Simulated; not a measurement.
# Scatterers in a linear Cd chain, part 3 of 4

Aim: how strongly do single defects scatter electrons in this chain?

DFT LDA, plane waves, PAW; relaxation of a chain's period (the session's first sound run).

So far, conductance of the junction (G₀): step 4 (transmission, spin none, defect one atom moved sideways …) 0.0217.

### Step 5. Relaxation of the scattering region

This step: DFT LDA, plane waves, PAW; relaxation of a junction in a chain, ends held.

System of this step: linear Cd chain, one Cd replaced by Rh. The cell holds 12 atoms: 11 Cd and 1 Rh. Cell: a = 7.500 Å, b = 7.500 Å, c = 33.266 Å, α = 90.0°, β = 90.0°, γ = 90.0°. Regions: held atoms, 7 atoms (7 Cd); free atoms, 5 atoms (4 Cd and 1 Rh). Vacuum lies along a and b. The structure's axis is c.

5 atoms at the defect are free to relax, while 7 stay where the perfect chain has them, so that the ends still repeat as a lead.

input.yaml

```yaml
crystal:
  lattice:
    - [7.5, 0.0, 0.0]
    - [0.0, 7.5, 0.0]
    - [0.0, 0.0, 33.2663909733]
  atoms:
    - { symbol: Cd, position: [0.5, 0.5, 0.0] }
    - { symbol: Cd, position: [0.5, 0.5, 0.083423514] }
    - { symbol: Cd, position: [0.5, 0.5, 0.166847029] }
    - { symbol: Cd, position: [0.5, 0.5, 0.250270543] }
    - { symbol: Cd, position: [0.5, 0.5, 0.333694058] }
    - { symbol: Cd, position: [0.5, 0.5, 0.417117572] }
    - { symbol: Rh, position: [0.5, 0.5, 0.5], spin: 1.0 }
    - { symbol: Cd, position: [0.5, 0.5, 0.582882428] }
    - { symbol: Cd, position: [0.5, 0.5, 0.666305942] }
    - { symbol: Cd, position: [0.5, 0.5, 0.749729457] }
    - { symbol: Cd, position: [0.5, 0.5, 0.833152971] }
    - { symbol: Cd, position: [0.5, 0.5, 0.916576486] }
magnetization:
  spin_polarized: true
kpoints:
  mp_grid: { grid: [1, 1, 2] }
scf:
  occupations: { method: fermi_dirac, width: 0.05 }
hamiltonian:
  xc: lda
relax:
  constraints: [{ sites: [0, 1, 2, 3, 9, 10, 11] }]
  f_tol: 0.03
  max_steps: 40
```

Command:

```bash
> dft run input.yaml --threads 4 --pin off --max-ram 8192MiB --backend cpu --events-out ev --progress --plain --runs-dir out
```

Numbers of over 12 decimals in the logs are rounded to 6 here.

Log:

```text
[...]
Crystal: 12 atoms, lattice volume = 1871.234 Å³
Basis set: ecut = 420 eV, 36583 PW (Γ)
Bands: 143, of which v1, the nominal top of the filled ones, is band 119 counted from 1 (118 counted from 0)
Symmetry: 16 space group operations
[...]
k-points: 2
[...]
Starting moments: Σ|m| = 1 μB on 1 of 12 sites
[...]
SCF iter   1: F=—  HF=-95559.532143 eV  |F-HF|=—  |Δ(HF+E_count)|=         —  Δρ=8.35e-3 (↑5.43e-3 ↓8.35e-3)  dr2=2.72e1  dr2_m=9.34e-2  M=0.465 μB ∫|m|=0.671 μB  β_m=0.30  ethr=3.10e-3  ⟨swp⟩=9.5  Hψ=2376  notcnv=0  defer=1
[...]
SCF iter  20: F=-95557.936641 eV  HF=-95557.936641 eV  |F-HF|=6.77e-7  |Δ(HF+E_count)|=   3.31e-7  Δρ=5.50e-6 (↑1.18e-6 ↓5.50e-6)  dr2=8.32e-7  dr2_m=1.45e-7  M=1.737 μB ∫|m|=1.786 μB  ethr=2.53e-9  ⟨swp⟩=3.0  Hψ=1114  notcnv=0
SCF 1 converged in 20 iterations: F = -95557.936641 eV  dr2 = 8.32e-7
[...]
relax step   1: F+E_penalty+E_count = -95557.93664052 eV  Δ(F+E_penalty+E_count) = +0.000e0 eV  max|allowed force component| = 1.033e0 eV/Å  Δτ_max = 0.0000 Å  (20 SCF iters, dr2 threshold 2.25e-5 eV, accepted)
[...]
Starting moments: Σ|m| = 1 μB on 1 of 12 sites; this step starts from the density that it was given
[...]
SCF iter  10: F=-95558.186298 eV  HF=-95558.186310 eV  |F-HF|=1.13e-5  |Δ(HF+E_count)|=   3.29e-7  Δρ=1.42e-5 (↑2.80e-6 ↓1.42e-5)  dr2=1.22e-5  dr2_m=7.88e-7  M=1.546 μB ∫|m|=1.610 μB  ethr=5.27e-9  ⟨swp⟩=1.0  Hψ=1375  notcnv=0
SCF 2 converged in 10 iterations: F = -95558.186298 eV  dr2 = 1.22e-5
relax step   2: F+E_penalty+E_count = -95558.18629847 eV  Δ(F+E_penalty+E_count) = -2.497e-1 eV  max|allowed force component| = 6.442e-2 eV/Å  Δτ_max = 0.1989 Å  (10 SCF iters, dr2 threshold 6.66e-5 eV, accepted)
SCF iter   1: F=—  HF=-95558.188479 eV  |F-HF|=—  |Δ(HF+E_count)|=         —  Δρ=4.41e-5 (↑4.30e-5 ↓4.41e-5)  dr2=2.45e-4  dr2_m=1.21e-6  M=1.544 μB ∫|m|=1.610 μB  β_m=0.65  ethr=8.97e-7  ⟨swp⟩=5.0  Hψ=1348  notcnv=0  defer=24
[...]
SCF iter   9: F=-95558.187200 eV  HF=-95558.187200 eV  |F-HF|=3.70e-9  |Δ(HF+E_count)|=   2.97e-9  Δρ=3.83e-7 (↑7.30e-8 ↓3.83e-7)  dr2=4.51e-9  dr2_m=6.55e-10  M=1.540 μB ∫|m|=1.606 μB  ethr=1.02e-11  ⟨swp⟩=1.0  Hψ=1522  notcnv=0
SCF 3 converged in 9 iterations: F = -95558.187200 eV  dr2 = 4.51e-9
relax step   3: F+E_penalty+E_count = -95558.18720017 eV  Δ(F+E_penalty+E_count) = -9.017e-4 eV  max|allowed force component| = 2.038e-2 eV/Å  Δτ_max = 0.0114 Å  (9 SCF iters, accepted)
SCF converged after 9 iterations
Magnetization: 1.5400 μB (119.2700 up, 117.7300 down)
Absolute magnetization: 1.6087 μB (∫|ρ↑−ρ↓|, with the PAW one-centre terms)
[...]
Per-site moments (μB) at R_I (Å): [(0.00347707, 1.144770), (0.00357854, 1.144770), (0.00391351, 1.144770), (0.00445833, 1.144770), (0.00440478, 1.173831), (-0.000901387, 1.054279), (1.000060, 1.054279), (-0.000901387, 1.054279), (0.00440478, 1.173831), (0.00445833, 1.144770), (0.00391351, 1.144770), (0.00357854, 1.144770)]
Free energy (F): -95558.187200 eV
[...]
Internal energy: -95558.069267 eV  (E = F + TS)
E sigma→0 (E₀):  -95558.128233 eV
Entropy (-TS):   -0.117934 eV (-9.828 meV/atom)
Fermi energy:    -0.722195 eV
[...]
--- Forces (eV/Å), atoms counted from 1 ---
  atom   1  Cd    -0.00000000    -0.00000000    -0.00000000
  atom   2  Cd    -0.00000000    -0.00000000    -0.01129727
  atom   3  Cd     0.00000000    -0.00000000    -0.00659015
  atom   4  Cd    -0.00000000    -0.00000000     0.37512317
  atom   5  Cd     0.00000000     0.00000000     0.02037721
  atom   6  Cd     0.00000000     0.00000000    -0.01381006
  atom   7  Rh    -0.00000000     0.00000000     0.00000000
  atom   8  Cd     0.00000000     0.00000000     0.01381006
  atom   9  Cd     0.00000000     0.00000000    -0.02037721
  atom  10  Cd    -0.00000000    -0.00000000    -0.37512317
  atom  11  Cd     0.00000000    -0.00000000     0.00659015
  atom  12  Cd    -0.00000000    -0.00000000     0.01129727
  max |Σ_I F_I| component: 7.29e-17 eV/Å
--- Relaxed structure (3 steps of the walk, 3 accepted, 0 SCFs on fresh bases) ---
  F+E_penalty+E_count = -95558.18720017 eV   max|allowed force component| = 2.038e-2 eV/Å
  atoms:
    - { symbol: Cd, position: [0.5, 0.5, 0.0] }
    - { symbol: Cd, position: [0.5, 0.5, 0.083424] }
    - { symbol: Cd, position: [0.5, 0.5, 0.166847] }
    - { symbol: Cd, position: [0.5, 0.5, 0.250270543] }
    - { symbol: Cd, position: [0.5, 0.5, 0.337630] }
    - { symbol: Cd, position: [0.5, 0.5, 0.423171] }
    - { symbol: Rh, position: [0.5, 0.5, 0.500000] }
    - { symbol: Cd, position: [0.5, 0.5, 0.576829] }
    - { symbol: Cd, position: [0.5, 0.5, 0.662370] }
    - { symbol: Cd, position: [0.5, 0.5, 0.749729457] }
    - { symbol: Cd, position: [0.5, 0.5, 0.833153] }
    - { symbol: Cd, position: [0.5, 0.5, 0.916576] }
```

Wall time 73 s (4 threads of Arm Neoverse V1, shared host); peak memory 3.7 GiB; 4.7 min of CPU time.

Step by step:

| step | energy less that of the first step (eV) | largest force component (eV/Å) |
| --- | --- | --- |
| 1 | 0.0000 | 1.0326 |
| 2 | -0.2497 | 0.0644 |
| 3 | -0.2506 | 0.0204 |

The run keeps the 16 symmetry operations that it works with, so distortions that break them were not tested.

The atoms that moved most (Å):

| atom | dx | dy | dz | length |
| --- | --- | --- | --- | --- |
| Cd6 | 0.000 | 0.000 | 0.201 | 0.201 |
| Cd8 | 0.000 | 0.000 | -0.201 | 0.201 |
| Cd5 | 0.000 | 0.000 | 0.131 | 0.131 |
| Cd9 | 0.000 | 0.000 | -0.131 | 0.131 |

This step gave:

```yaml
energy_at_zero_smearing: -95558.1282 eV
total_moment: 1.540 μB
absolute_moment: 1.609 μB
```

Site moment by atom:

| atom | site moment (μB) |
| --- | --- |
| Cd1 | 0.00 |
| Cd2 | 0.00 |
| Cd3 | 0.00 |
| Cd4 | 0.00 |
| Cd5 | 0.00 |
| Cd6 | 0.00 |
| Rh7 | 1.00 |
| Cd8 | 0.00 |
| Cd9 | 0.00 |
| Cd10 | 0.00 |
| Cd11 | 0.00 |
| Cd12 | 0.00 |

The largest force component on a free atom ends at 0.020 eV/Å, under the limit of 0.03. Rh ends nearest to Cd at 2.56 Å and Cd at 2.56 Å; its sphere holds +1.00 μB.

### Step 6. Transmission, spin collinear, defect one Cd replaced by Rh

This step: DFT LDA, plane waves, PAW; transmission of a junction in a chain.

The transmission is computed for this geometry, now with spin, unlike the transmission run before, since moments are present or seeded here.

input.yaml

```yaml
crystal:
  lattice:
    - [7.5, 0.0, 0.0]
    - [0.0, 7.5, 0.0]
    - [0.0, 0.0, 33.2663909733]
  atoms:
    - { symbol: Cd, position: [0.5, 0.5, 0.0] }
    - { symbol: Cd, position: [0.5, 0.5, 0.083423514] }
    - { symbol: Cd, position: [0.5, 0.5, 0.166847029] }
    - { symbol: Cd, position: [0.5, 0.5, 0.250270543] }
    - { symbol: Cd, position: [0.5, 0.5, 0.3376295169] }
    - { symbol: Cd, position: [0.5, 0.5, 0.4231708528] }
    - { symbol: Rh, position: [0.5, 0.5, 0.5], spin: 1.0 }
    - { symbol: Cd, position: [0.5, 0.5, 0.5768291472] }
    - { symbol: Cd, position: [0.5, 0.5, 0.6623704831] }
    - { symbol: Cd, position: [0.5, 0.5, 0.749729457] }
    - { symbol: Cd, position: [0.5, 0.5, 0.833152971] }
    - { symbol: Cd, position: [0.5, 0.5, 0.916576486] }
magnetization:
  spin_polarized: true
kpoints:
  mp_grid: { grid: [1, 1, 4] }
scf:
  occupations: { method: fermi_dirac, width: 0.05 }
hamiltonian:
  xc: lda
output:
  transmission:
    e_range: [-2, 2]
    de: 0.035
    kmesh: [1, 1]
    reduced_basis: true
    leads: [[11, 0]]
  dos: { projected: true, e_range: [-4, 3] }
  write_potential: true
  write_density: true
  volumetric_format: npy
```

Log:

```text
[...]
Crystal: 12 atoms, lattice volume = 1871.234 Å³
Basis set: ecut = 420 eV, 36583 PW (Γ)
Bands: 143, of which v1, the nominal top of the filled ones, is band 119 counted from 1 (118 counted from 0)
Symmetry: 16 space group operations
[...]
k-points: 3 of 4
[...]
Starting moments: Σ|m| = 1 μB on 1 of 12 sites
[...]
SCF iter   1: F=—  HF=-95559.794421 eV  |F-HF|=—  |Δ(HF+E_count)|=         —  Δρ=9.61e-3 (↑5.06e-3 ↓9.61e-3)  dr2=2.86e1  dr2_m=2.12e-1  M=0.286 μB ∫|m|=0.337 μB  β_m=0.30  ethr=3.10e-3  ⟨swp⟩=9.3  Hψ=3677  notcnv=0  defer=4
[...]
SCF iter  21: F=-95558.220511 eV  HF=-95558.220511 eV  |F-HF|=3.94e-9  |Δ(HF+E_count)|=  8.15e-10  Δρ=1.78e-7 (↑1.16e-7 ↓1.78e-7)  dr2=4.28e-9  dr2_m=4.76e-11  M=1.478 μB ∫|m|=1.550 μB  ethr=2.23e-12  ⟨swp⟩=17.2  Hψ=4084  notcnv=0
SCF 1 converged in 21 iterations: F = -95558.220511 eV  dr2 = 4.28e-9
[...]
transmission: 84 of 504 steps passed
transmission: 126 of 504 steps passed
[...]
transmission: 504 of 504 steps passed
Second SCF, for the conductance: iteration 1, dr2 1.821e-1 eV
Second SCF, for the conductance: iteration 2, dr2 1.137e-1 eV
Second SCF, for the conductance: iteration 3, dr2 3.790e-2 eV
Second SCF, for the conductance: iteration 4, dr2 1.517e-1 eV
Second SCF, for the conductance: iteration 5, dr2 6.394e-2 eV
Second SCF, for the conductance: iteration 6, dr2 1.478e-3 eV
Second SCF, for the conductance: iteration 7, dr2 1.133e-3 eV
Second SCF, for the conductance: iteration 8, dr2 8.103e-4 eV
Second SCF, for the conductance: iteration 9, dr2 4.709e-5 eV
Second SCF, for the conductance: iteration 10, dr2 3.362e-6 eV
Second SCF, for the conductance: iteration 11, dr2 2.018e-7 eV
Second SCF, for the conductance: iteration 12, dr2 4.976e-9 eV
transmission: 84 of 504 steps passed
transmission: 126 of 504 steps passed
[...]
transmission: 504 of 504 steps passed
SCF converged after 21 iterations
Magnetization: 1.4777 μB (119.2388 up, 117.7612 down)
Absolute magnetization: 1.5521 μB (∫|ρ↑−ρ↓|, with the PAW one-centre terms)
[...]
Per-site moments (μB) at R_I (Å): [(0.00256556, 1.144770), (0.00262395, 1.144770), (0.00282777, 1.144770), (0.00316724, 1.144770), (0.00293249, 1.173831), (-0.00165462, 1.054279), (0.993136, 1.054279), (-0.00165462, 1.054279), (0.00293249, 1.173831), (0.00316724, 1.144770), (0.00282777, 1.144770), (0.00262395, 1.144770)]
Free energy (F): -95558.220511 eV
[...]
Internal energy: -95558.109844 eV  (E = F + TS)
E sigma→0 (E₀):  -95558.165178 eV
Entropy (-TS):   -0.110667 eV (-9.222 meV/atom)
Fermi energy:    -0.681376 eV
[...]
--- Band table (eV; the first three rows and the last of 6) ---
  k-point 0 ↑: bands = [... 115 lower, -1.6788, -1.6788, -1.4461, -1.2165, -0.4954, -0.4954, -0.2192, -0.2192, ... 20 higher]
  k-point 1 ↑: bands = [... 115 lower, -1.6788, -1.5488, -1.4461, -1.1041, -0.4951, -0.4951, -0.3963, -0.2212, ... 20 higher]
  k-point 2 ↑: bands = [... 115 lower, -1.6788, -1.4868, -1.4461, -0.7979, -0.7676, -0.4948, -0.4948, -0.2232, ... 20 higher]
  k-point 2 ↓: bands = [... 115 lower, -0.9906, -0.7827, -0.7773, -0.6656, -0.4906, -0.4906, -0.4699, -0.2190, ... 20 higher]
--- Transmission ---
  basis      : 497 plane waves across, 42 finite elements along
  points     : 1, standing for a mesh of 1 x 1
[...]
filled         : 56.6 meV over the level at which it is neutral
    channels       : 0.000000e0 up, 0.000000e0 down
[...]
slowest decay  : 0.0241 /Å at (0.0000, 0.0000)
  junction   : crystal 0 to crystal 0, 0.69 to 31.18 Å
    transmission   : 0.000000e0 up, 0.000000e0 down
    error estimate : 0.000000e0 up, 0.000000e0 down from the reduction of the transverse basis, at the most 1.785079e-4 at 1.955000 eV
    conductance    : 2.8551e11 S/m² at 300 K (2.8672e11 on every other energy)
[...]
resistance     : 3.4064e0 Ω µm² beyond half of each lead's own
```

Wall time 4.7 min (4 threads); peak memory 6 GiB; 18 min of CPU time.

This step gave:

- energy at zero smearing: -95558.1652 eV
- total moment: 1.478 μB
- absolute moment: 1.552 μB
- transmission at the energy nearest the Fermi level, spin up: 0
- transmission at the energy nearest the Fermi level, spin down: 0
- channels at the energy nearest the Fermi level, spin up: 0
- channels at the energy nearest the Fermi level, spin down: 0
- step of the lead's Hamiltonian: 16.4 meV
- slowest decay in the lead at the energy nearest the Fermi level: 0.0241 Å⁻¹
- conductance of the junction: 0.002073 G₀

Transmission against energy, zero at the Fermi level:

| energy (eV) | spin up | spin down |
| --- | --- | --- |
| -2.000 | 0.997 | 0.951 |
| -1.895 | 0.994 | 0.941 |
| -1.790 | 0.990 | 0.928 |
| -1.685 | 0.984 | 0.913 |
| -1.615 | 0.981 | 0.901 |
| -1.510 | 0.977 | 0.884 |
| -1.405 | 0.977 | 0.867 |
| -1.300 | 0.981 | 0.853 |
| -1.195 | 0.991 | 0.842 |
| -1.090 | 1.000 | 0.836 |
| -0.985 | 0.968 | 0.837 |
| -0.915 | 0.849 | 0.842 |
| -0.810 | 0.337 | 0.858 |
| -0.705 | 9.0e-6 | 0.884 |
| -0.600 | 0.135 | 0.921 |
| -0.495 | 0.308 | 0.967 |
| -0.390 | 0.445 | 1.000 |
| -0.285 | 0.562 | 0.917 |
| -0.215 | 0.633 | 0.644 |
| -0.180 | 0.652 | 0.402 |
| -0.110 | 0 | 0 |
| -0.005 | 0 | 0 |
| 0.100 | 4.5e-6 | 7.2e-6 |
| 0.205 | 5.3e-5 | 9.0e-5 |
| 0.310 | 1.8e-4 | 2.8e-4 |
| 0.415 | 4.7e-4 | 6.8e-4 |
| 0.485 | 0.0206 | 0.00933 |
| 0.590 | 0.189 | 0.140 |
| 0.695 | 0.303 | 0.239 |
| 0.800 | 0.392 | 0.321 |
| 0.905 | 0.470 | 0.398 |
| 1.010 | 0.550 | 0.476 |
| 1.115 | 0.642 | 0.565 |
| 1.185 | 0.716 | 0.634 |
| 1.290 | 0.854 | 0.757 |
| 1.395 | 1.02 | 0.904 |
| 1.500 | 1.21 | 1.06 |
| 1.605 | 1.40 | 1.22 |
| 1.710 | 1.57 | 1.37 |
| 1.815 | 1.72 | 1.49 |
| 1.885 | 1.81 | 1.57 |

Open channels of the lead against energy, zero at the Fermi level:

| energy (eV) | spin up | spin down |
| --- | --- | --- |
| -2.000 | 1 | 1 |
| -1.895 | 1 | 1 |
| -1.790 | 1 | 1 |
| -1.685 | 1 | 1 |
| -1.615 | 1 | 1 |
| -1.510 | 1 | 1 |
| -1.405 | 1 | 1 |
| -1.300 | 1 | 1 |
| -1.195 | 1 | 1 |
| -1.090 | 1 | 1 |
| -0.985 | 1 | 1 |
| -0.915 | 1 | 1 |
| -0.810 | 1 | 1 |
| -0.705 | 1 | 1 |
| -0.600 | 1 | 1 |
| -0.495 | 1 | 1 |
| -0.390 | 1 | 1 |
| -0.285 | 1 | 1 |
| -0.215 | 1 | 1 |
| -0.110 | 0 | 0 |
| -0.005 | 0 | 0 |
| 0.100 | 2 | 2 |
| 0.205 | 2 | 2 |
| 0.310 | 2 | 2 |
| 0.415 | 2 | 2 |
| 0.485 | 3 | 3 |
| 0.590 | 3 | 3 |
| 0.695 | 3 | 3 |
| 0.800 | 3 | 3 |
| 0.905 | 3 | 3 |
| 1.010 | 3 | 3 |
| 1.115 | 3 | 3 |
| 1.185 | 3 | 3 |
| 1.290 | 3 | 3 |
| 1.395 | 3 | 3 |
| 1.500 | 3 | 3 |
| 1.605 | 3 | 3 |
| 1.710 | 3 | 3 |
| 1.815 | 3 | 3 |
| 1.885 | 3 | 3 |

Projected DOS an atom over height of the atomic layer and energy from the Fermi level. Layers: Cd Cd Cd Cd Cd Cd Rh Cd Cd Cd Cd Cd (hydrogen named only where alone); broadened by a Gaussian of 0.15 eV, since few k-points sample the long cell.

Values in states/eV, 22 rows by 12 columns, each cell a mean:
```
0.2 0.2 0.1 0.1 0.1 0.1 0.3 0.1 0.1 0.1 0.1 0.2
0.1 0.1 0.1 0.1 0.1 0.1 0.3 0.1 0.1 0.1 0.1 0.1
0.0 0.0 0.0 0.0 0.0 0.0 0.1 0.0 0.0 0.0 0.0 0.0
0.0 0.0 0.0 0.0 0.0 0.0 0.2 0.0 0.0 0.0 0.0 0.0
0.0 0.0 0.1 0.1 0.1 0.1 1.2 0.1 0.1 0.1 0.1 0.0
0.1 0.1 0.1 0.1 0.1 0.1 4.9 0.1 0.1 0.1 0.1 0.1
0.1 0.1 0.1 0.1 0.1 0.1 5.3 0.1 0.1 0.1 0.1 0.1
0.1 0.1 0.1 0.1 0.1 0.1 4.2 0.1 0.1 0.1 0.1 0.1
0.1 0.1 0.1 0.1 0.1 0.2 7.7 0.2 0.1 0.1 0.1 0.1
0.1 0.1 0.1 0.1 0.1 0.2 9.6 0.2 0.1 0.1 0.1 0.1
0.1 0.1 0.1 0.2 0.2 0.3 6.1 0.3 0.2 0.2 0.1 0.1
0.1 0.1 0.2 0.2 0.2 0.2 1.0 0.2 0.2 0.2 0.2 0.1
0.1 0.1 0.2 0.2 0.2 0.2 0.4 0.2 0.2 0.2 0.2 0.1
0.2 0.2 0.1 0.1 0.2 0.3 0.2 0.3 0.2 0.1 0.1 0.2
0.3 0.2 0.1 0.2 0.3 0.3 0.3 0.3 0.3 0.2 0.1 0.2
0.2 0.2 0.2 0.2 0.3 0.3 0.4 0.3 0.3 0.2 0.2 0.2
0.1 0.3 0.3 0.2 0.3 0.5 0.5 0.5 0.3 0.2 0.3 0.3
0.2 0.2 0.3 0.2 0.2 0.4 0.5 0.4 0.2 0.2 0.3 0.2
0.5 0.2 0.2 0.5 0.1 0.7 0.4 0.7 0.1 0.5 0.2 0.2
0.3 0.3 0.2 0.4 0.2 0.6 0.3 0.6 0.2 0.4 0.2 0.3
0.1 0.5 0.2 0.4 0.5 0.8 0.3 0.8 0.5 0.4 0.2 0.5
0.7 0.2 0.7 0.2 1.3 0.9 0.2 0.9 1.3 0.2 0.7 0.2
```
Columns: height of the atomic layer (Å) from 0 to 30.5 (not evenly spaced); rows upwards: energy from the Fermi level (eV) from -3.98 to 1.47.

The conductance is 0.00207 G₀, with 0 spin-up and 0 spin-down channels open in the lead; the transmission at the nearest energy alone would give 0 G₀, so T(E) varies within the thermal window. The lead's Hamiltonian steps by 16.4 meV, which the program lets pass, though it counts in the error estimate. The largest term of the program's error estimate is 764 %.

[end of part 3 of 4]

[Logs are printed without paths, hosts, clocks, repeated set-up lines and the standing remarks that a program may print on its own settings, such as how far it seeks lower states.]

[Hosts, paths, dates, database ids (printed as entryN), source tags and the programs' standing remarks are cut or masked in the printed files.]
